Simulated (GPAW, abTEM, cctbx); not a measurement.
# MnSe: the scripts behind a bonding study

Short scripts, each with its output. The structure was built from the rock-salt structure type, with a starting volume within about 10 % of a database entry's, and then relaxed; it need not be the stable form.

## 1. Relax the structure

```text
cell
1.0
     0.000000000    2.759441128    2.759441128
     2.759441128    0.000000000    2.759441128
     2.759441128    2.759441128    0.000000000
Mn Se
1 1
Direct
0.000000000 0.000000000 0.000000000
0.500000000 0.500000000 0.500000000
```

```python
from ase.constraints import FixSymmetry
from ase.filters import FrechetCellFilter
from ase.io import read, write
from ase.optimize import BFGS
from ase.parallel import parprint
from gpaw import GPAW, PW, FermiDirac

atoms = read("start.vasp")
atoms.set_initial_magnetic_moments([4, 0])
atoms.set_constraint(FixSymmetry(atoms))
atoms.calc = GPAW(mode=PW(570), xc="PBE", kpts={"size": (5, 5, 5), "gamma": True},
                 occupations=FermiDirac(0.05), maxiter=120, symmetry={"tolerance": 1e-5}, txt="relax.txt")
BFGS(FrechetCellFilter(atoms), maxstep=0.15).run(fmax=0.03, steps=40)
parprint("cell  %.4f %.4f %.4f  %.2f %.2f %.2f" % tuple(atoms.cell.cellpar()))
parprint("volume %.3f A^3, largest force %.3f eV/A, largest stress %.2f GPa" % (atoms.get_volume(), abs(atoms.get_forces()).max(), 160.218 * abs(atoms.get_stress()).max()))
atoms.set_constraint()
write("relaxed.vasp", atoms, direct=True)
```

```console
$ OMP_NUM_THREADS=1 mpirun -n 4 gpaw python run.py > gpaw.log
```

```text
      Step        Energy          fmax
BFGS:    0      -13.734151        0.580915
BFGS:    1      -13.748003        0.532373
BFGS:    2      -13.769741        0.300245
BFGS:    3      -13.788005        0.099487
BFGS:    4      -13.788949        0.077059
BFGS:    5      -13.789617        0.008424
cell  3.7922 3.7922 3.7922  60.00 60.00 60.00
volume 38.561 A^3, largest force 0.000 eV/A, largest stress 0.07 GPa
```

Time: 46 s on 4 cores of Arm Neoverse N1 (shared host), peak memory 0.79 GiB.

## 2. Build the all-electron density and subtract free atoms

```text
cell
1.0
     0.000000000    2.681467720    2.681467720
     2.681467720    0.000000000    2.681467720
     2.681467720    2.681467720    0.000000000
Se Mn
1 1
Direct
0.500000000 0.500000000 0.500000000
0.000000000 0.000000000 0.000000000
```

```python
import numpy as np
from ase.io import read
from ase.units import Bohr
from gpaw import GPAW, PW, FermiDirac
from gpaw.calculator import GPAW as OldGPAW
from gpaw.mpi import serial_comm, world
from scipy.special import erfc
from scipy.spatial import cKDTree

atoms = read("cell.vasp")
atoms.set_initial_magnetic_moments([0, 4])
atoms.calc = GPAW(mode=PW(450), xc="PBE", kpts={"size": (6, 6, 6), "gamma": True},
                 occupations=FermiDirac(0.05), maxiter=120, symmetry={"tolerance": 1e-5}, txt="scf.txt")
atoms.get_potential_energy()
rho = atoms.calc.get_all_electron_density(gridrefinement=2)
moments = atoms.get_magnetic_moments() if atoms.calc.get_number_of_spins() == 2 else np.zeros(len(atoms))
total = atoms.get_magnetic_moment() if moments.any() else 0.0
if world.rank == 0:
    free = OldGPAW(mode=PW(450), xc="PBE", txt=None, communicator=serial_comm)
    neutral = atoms.copy()
    neutral.set_initial_magnetic_moments(None)
    free.initialize(neutral)
    free.set_positions(neutral)
    drho = rho - free.get_all_electron_density(gridrefinement=2)
    # GPAW starts from confined atoms: exchange their smooth part for that of the datasets' free atoms
    h = np.stack(np.meshgrid(*[np.fft.fftfreq(n, 1 / n) for n in drho.shape], indexing="ij"), -1)
    gabs = np.linalg.norm(h @ atoms.cell.reciprocal(), axis=-1)
    tails = np.fft.fftn(free.get_pseudo_density(gridrefinement=2))
    g, form, v0 = np.linspace(0, gabs.max(), 1500), {}, 0
    for e in set(atoms.symbols):
        idx = atoms.symbols.search(e)
        d = free.setups[idx[0]].data
        r, w = d.rgd.r_g * Bohr, d.rgd.r_g**2 * d.rgd.dr_g
        j0 = np.sinc(2 * g[:, None] * r)
        smooth = sum(f * p**2 for f, p in zip(d.f_j, d.phit_jg)) + np.sqrt(4 * np.pi) * d.nct_g
        full = sum(f * p**2 for f, p in zip(d.f_j, d.phi_jg)) + np.sqrt(4 * np.pi) * d.nc_g
        phase = sum(np.exp(-2j * np.pi * h @ s) for s in atoms.get_scaled_positions()[idx])
        tails -= np.interp(gabs, g, j0 @ (smooth * w)) * phase * drho.size / atoms.get_volume()
        form[e] = j0 @ (full * w)
        v0 += 2 * np.pi / 3 * 14.3996 * (full * w * r**2).sum() * len(idx)  # V A^3
    tails *= 0.5 * erfc((gabs - 1.8) / 0.25)  # the tails differ at long wavelengths alone
    drho += np.fft.ifftn(tails).real  # crystal minus superposed spherical free atoms
    np.save("drho.npy", drho)
    dv = atoms.get_volume() / drho.size
    print("grid", drho.shape, " electrons %.3f" % (rho.sum() * dv), " moved by bonding %.3f e" % (abs(drho).sum() * dv / 2))
    pts = np.indices(drho.shape).reshape(3, -1).T / drho.shape @ atoms.cell
    shifts = (np.indices((3, 3, 3)).reshape(3, -1).T - 1) @ atoms.cell
    images = (atoms.positions[None] + shifts[:, None]).reshape(-1, 3)
    dist, idx = cKDTree(images).query(pts, k=4)
    out = drho.ravel()[dist[:, 0] > 0.5]
    print("deformation density beyond 0.5 A of the nuclei: max %.3f, min %.3f e/A^3" % (out.max(), out.min()))
    tie = dist < dist[:, :1] + 1e-4
    q = -np.bincount((idx % len(atoms))[tie], (drho.ravel()[:, None] / tie.sum(1, keepdims=True) * tie)[tie], len(atoms)) * dv
    print("atom        x       y       z   Voronoi charge  moment")
    for a, s, c, m in zip(atoms, atoms.get_scaled_positions(), q, moments):
        print("%-2s%-3d %7.4f %7.4f %7.4f %10.3f %10.2f" % (a.symbol, a.index + 1, *s, c, m))
    np.savez("free.npz", g=g, **form)
    print("mean inner potential of superposed free atoms %.3f V" % (v0 / atoms.get_volume()))
    print("total magnetic moment %.3f muB" % total)
```

```console
$ OMP_NUM_THREADS=1 mpirun -n 4 gpaw python run.py > gpaw.log
```

```text
grid (40, 40, 40)  electrons 59.000  moved by bonding 0.328 e
deformation density beyond 0.5 A of the nuclei: max 0.097, min -0.043 e/A^3
atom        x       y       z   Voronoi charge  moment
Se1    0.5000  0.5000  0.5000     -0.142       0.04
Mn2    0.0000  0.0000  0.0000      0.142       4.03
mean inner potential of superposed free atoms 17.859 V
total magnetic moment 4.492 muB
```

Time: 19 s.

## 3. Fourier-transform the difference

```python
from cctbx import adptbx, crystal, miller, xray
from cctbx.eltbx import tiny_pse
import numpy as np

cs = crystal.symmetry(unit_cell=(5.3629, 5.3629, 5.3629, 90, 90, 90), space_group_symbol='Hall: -F 4 2 3')  # Fm-3m
atoms = [  # label, site, U (iso, or U11 U22 U33 U12 U13 U23 in A^2), occupancy
    ("Se1", (0.5, 0, 0), 0.0000, 1),
    ("Mn1", (0, 0, 0), 0.0000, 1),
]
xs = xray.structure(crystal_symmetry=cs)
for label, site, u, occ in atoms:
    u = adptbx.u_cif_as_u_star(cs.unit_cell(), u) if isinstance(u, tuple) else u
    xs.add_scatterer(xray.scatterer(label, site=site, u=u, occupancy=occ))
xs.scattering_type_registry(table="wk1995")
drho = np.load("drho.npy")
T = np.array([[-1, 1, 1], [1, -1, 1], [1, 1, -1]])  # conventional axes in terms of the primitive ones
dF = np.fft.ifftn(drho) * 154.24380  # electrons a conventional cell, indexed by primitive hkl
ms = miller.build_set(cs, anomalous_flag=False, d_min=0.9).sort("resolution")
iam = ms.structure_factors_from_scatterers(xs, algorithm="direct").f_calc()
p1 = xs.expand_to_p1()
z = np.array([tiny_pse.table(sc.scattering_type).atomic_number() for sc in p1.scatterers()])
x = np.array(p1.sites_frac())
free = np.load("free.npz")
print("static structure factors of the conventional cell: F in electrons, V (Mott-Bethe) in volts")
print("   h  k  l      d  |F| table  |F| free   |F| DFT   change   |V| free  |V| DFT  change %")
for h, d, table in list(zip(ms.indices(), ms.d_spacings().data(), iam.data()))[:16]:
    df = dF[tuple(np.rint(np.linalg.solve(T, h)).astype(int))]
    phase = np.exp(2j * np.pi * x @ h)
    f = sum(np.interp(1 / d, free["g"], free[sc.scattering_type]) * p for sc, p in zip(p1.scatterers(), phase))
    fz = (z * phase).sum()
    c = 14.3996 * d * d / (np.pi * cs.unit_cell().volume())
    v0, v1 = abs(fz - f) * c, abs(fz - f - df) * c
    print("%4d%3d%3d %7.4f %9.3f %9.3f %9.3f %8.3f %9.3f %8.3f %8s" % (h + (d, abs(table), abs(f), abs(f + df), abs(f + df) - abs(f), v0, v1, "%.1f" % (100 * (v1 / v0 - 1)) if v0 > 0.02 else "-")))
```

```console
$ python run.py
```

```text
static structure factors of the conventional cell: F in electrons, V (Mott-Bethe) in volts
   h  k  l      d  |F| table  |F| free   |F| DFT   change   |V| free  |V| DFT  change %
   1  1  1  3.0963    33.178    33.393    33.494    0.102     0.743    0.714     -3.9
   0  2  0  2.6814   188.030   187.840   188.365    0.525    10.290   10.178     -1.1
   0  2  2  1.8961   165.779   165.367   165.383    0.016     7.546    7.544     -0.0
   1  3  1  1.6170    29.918    30.021    29.501   -0.520     0.465    0.505      8.7
   2  2  2  1.5481   150.770   150.404   150.325   -0.080     6.096    6.102      0.1
   0  4  0  1.3407   139.256   138.991   139.433    0.441     5.182    5.158     -0.5
   1  3  3  1.2303    29.081    28.949    28.777   -0.173     0.317    0.325      2.5
   0  4  2  1.1992   129.891   129.708   129.883    0.175     4.542    4.535     -0.2
   2  4  2  1.0947   122.019   121.891   121.960    0.069     4.064    4.061     -0.1
   3  3  3  1.0321    27.708    27.481    27.471   -0.010     0.270    0.270      0.1
   1  5  1  1.0321    27.708    27.481    27.520    0.039     0.270    0.268     -0.5
   0  4  4  0.9480   109.374   109.305   109.342    0.036     3.384    3.383     -0.0
   1  5  3  0.9065    25.859    25.560    25.630    0.070     0.255    0.253     -0.7
```

Time: 0.78 s on 1 core of Arm Neoverse N1 (shared host), peak memory 0.07 GiB.

## 4. Rock the beam across one reflection

```python
import abtem
import numpy as np
from ase.build import make_supercell
from ase.io import read

abtem.config.set({"dask.lazy": False, "fft": "fftw", "diagnostics.progress_bar": False})
M = [[-1, 1, -1], [-1, 1, 1], [1, 1, -1]]  # rows: x, y and beam direction in the primitive cell's axes
unit = make_supercell(read("cell.vasp"), M)
unit.set_cell(list(unit.cell.lengths()) + [90, 90, 90], scale_atoms=True)
unit.positions[:, 2] += 0.6704  # keeps atomic planes off the slice boundaries
unit.wrap()
slab = unit * (1, 1, 168)
print(slab.get_chemical_formula(), "| box %.2f x %.2f x %.2f A" % tuple(slab.cell.lengths()))

# change of the potential by bonding, from the DFT deformation density (Poisson's equation term by term)
drho = np.load("drho.npy")
prim = read("cell.vasp")
h = np.stack(np.meshgrid(*[np.fft.fftfreq(n, 1 / n) for n in drho.shape], indexing="ij"), -1).reshape(-1, 3).astype(int)
g2 = ((h @ prim.cell.reciprocal()) ** 2).sum(1)
keep = (g2 > 0) & (g2 < 2.5**2)
shape = (120, 120, 32)
vg = np.zeros(shape, complex)
hm = h[keep] @ np.array(M).T
move = np.exp(-2j * np.pi * hm[:, 2] * (0.6704 / unit.cell[2, 2] - 0.5 / shape[2]))  # the same shift, sampled at mid-points
vg[tuple(hm.T % np.array(shape)[:, None])] = -14.3996 / np.pi * (np.fft.fftn(drho).ravel() / drho.size)[keep] / g2[keep] * move
dV = np.fft.ifftn(vg).real * vg.size
dV = dV.reshape(120, 120, 4, 8).mean(3) * unit.cell[2, 2] / 4  # V A, projected in each slice
dV = np.tile(dV.transpose(2, 0, 1), (168, 1, 1))


def build(atoms):
    p = abtem.Potential(atoms, gpts=(120, 120), slice_thickness=[slab.cell[2, 2] / 672] * 672,
                        parametrization="lobato", projection="infinite", exit_planes=168).build()
    p.array[:] += BONDING * dV
    return p


def potentials():
    yield build(slab)  # atoms at rest


for label, BONDING in (("IAM", 0.0), ("DFT", 1.0)):
    print("=====", label)
    potential = build(slab)
    print("grid", potential.gpts, "slices", potential.num_slices)
    thickness = potential.exit_thicknesses
    h = np.array(M) @ np.linalg.solve(np.array([[-1, 1, 1], [1, -1, 1], [1, 1, -1]]), [2, 0, 0])
    ix, iy = round(h[0]) * 1, round(h[1]) * 1
    gxy = h[:2] / unit.cell.lengths()[:2]
    along = gxy / np.hypot(*gxy)
    across = np.array([-along[1], along[0]])
    bragg = 500 * abtem.PlaneWave(energy=100000).wavelength * np.hypot(*gxy)
    print("Bragg angle %.3f mrad; beam tilted 46 mrad off the zone axis across the row" % bragg)
    print("dark-field intensity of 2 0 0 against tilt along the row, in Bragg angles")
    print("  t (A)" + "".join("%8.2f" % s for s in [0.2, 0.4, 0.6, 0.8, 1.0, 1.2, 1.4, 1.6, 1.8, 2.0, 2.2, 2.4, 2.6]))
    rows = []
    row = [(n * ix, n * iy) for n in range(-8, 9)]
    for s in [0.2, 0.4, 0.6, 0.8, 1.0, 1.2, 1.4, 1.6, 1.8, 2.0, 2.2, 2.4, 2.6]:
        tilt = -s * bragg * along + 46 * across
        dp = abtem.PlaneWave(energy=100000, tilt=tuple(tilt)).multislice(potential).diffraction_patterns(max_angle="valid").array
        rows.append(dp[:, dp.shape[1] // 2 + ix, dp.shape[2] // 2 + iy])
        if s == 1.0:
            cx, cy = dp.shape[1] // 2, dp.shape[2] // 2
            share = sum(dp[:, cx + i, cy + j] for i, j in row if abs(i) < cx and abs(j) < cy) / dp.sum(axis=(1, 2))
            total = dp.sum(axis=(1, 2))
    for t, a in list(zip(thickness, np.array(rows).T))[1:]:
        print("%7.1f" % t + "".join("%8.4f" % v for v in a))
    print("at the Bragg tilt, share in the row:", share[1:].round(3).tolist(), "total:", total[1:].round(3).tolist())
```

```console
$ python run.py
```

```text
Mn672Se672 | box 5.36 x 5.36 x 900.97 A
===== IAM
grid (120, 120) slices 672
Bragg angle 6.902 mrad; beam tilted 46 mrad off the zone axis across the row
dark-field intensity of 2 0 0 against tilt along the row, in Bragg angles
  t (A)    0.20    0.40    0.60    0.80    1.00    1.20    1.40    1.60    1.80    2.00    2.20    2.40    2.60
  225.2  0.1627  0.3036  0.3156  0.1396  0.0688  0.1394  0.3159  0.3042  0.1627  0.0408  0.0193  0.0799  0.1238
  450.5  0.4457  0.3230  0.2592  0.0147  0.2572  0.0142  0.2599  0.3235  0.4461  0.0910  0.0221  0.0328  0.0649
  675.7  0.4688  0.0467  0.3210  0.1149  0.1819  0.1165  0.3225  0.0464  0.4697  0.0772  0.0303  0.1404  0.0053
  901.0  0.2602  0.1137  0.0424  0.0081  0.1193  0.0074  0.0436  0.1147  0.2615  0.0792  0.0196  0.1570  0.0741
at the Bragg tilt, share in the row: [0.5429999828338623, 0.5040000081062317, 0.5320000052452087, 0.27399998903274536] total: [0.9710000157356262, 0.9480000138282776, 0.878000020980835, 0.8529999852180481]
===== DFT
grid (120, 120) slices 672
Bragg angle 6.902 mrad; beam tilted 46 mrad off the zone axis across the row
dark-field intensity of 2 0 0 against tilt along the row, in Bragg angles
  t (A)    0.20    0.40    0.60    0.80    1.00    1.20    1.40    1.60    1.80    2.00    2.20    2.40    2.60
  225.2  0.1713  0.3151  0.3270  0.1454  0.0714  0.1452  0.3273  0.3157  0.1713  0.0448  0.0176  0.0743  0.1188
  450.5  0.4598  0.3190  0.2548  0.0172  0.2749  0.0167  0.2555  0.3195  0.4602  0.1004  0.0174  0.0314  0.0671
  675.7  0.4649  0.0358  0.3019  0.1311  0.2083  0.1328  0.3034  0.0354  0.4658  0.0873  0.0243  0.1333  0.0038
  901.0  0.2299  0.1396  0.0389  0.0104  0.1372  0.0097  0.0401  0.1407  0.2311  0.0873  0.0142  0.1513  0.0723
at the Bragg tilt, share in the row: [0.5429999828338623, 0.5070000290870667, 0.5450000166893005, 0.29499998688697815] total: [0.9700000286102295, 0.9470000267028809, 0.8759999871253967, 0.8519999980926514]
```

Time: 53 s.

[Outputs are excerpts: Python notices, other lines and further rows are left out; steps that failed or that the build refused (PBEsol, TPSS) are not shown.]

[Logs are printed without paths, hosts, clocks, repeated set-up lines and the standing remarks that a program may print on its own settings, such as how far it seeks lower states.]
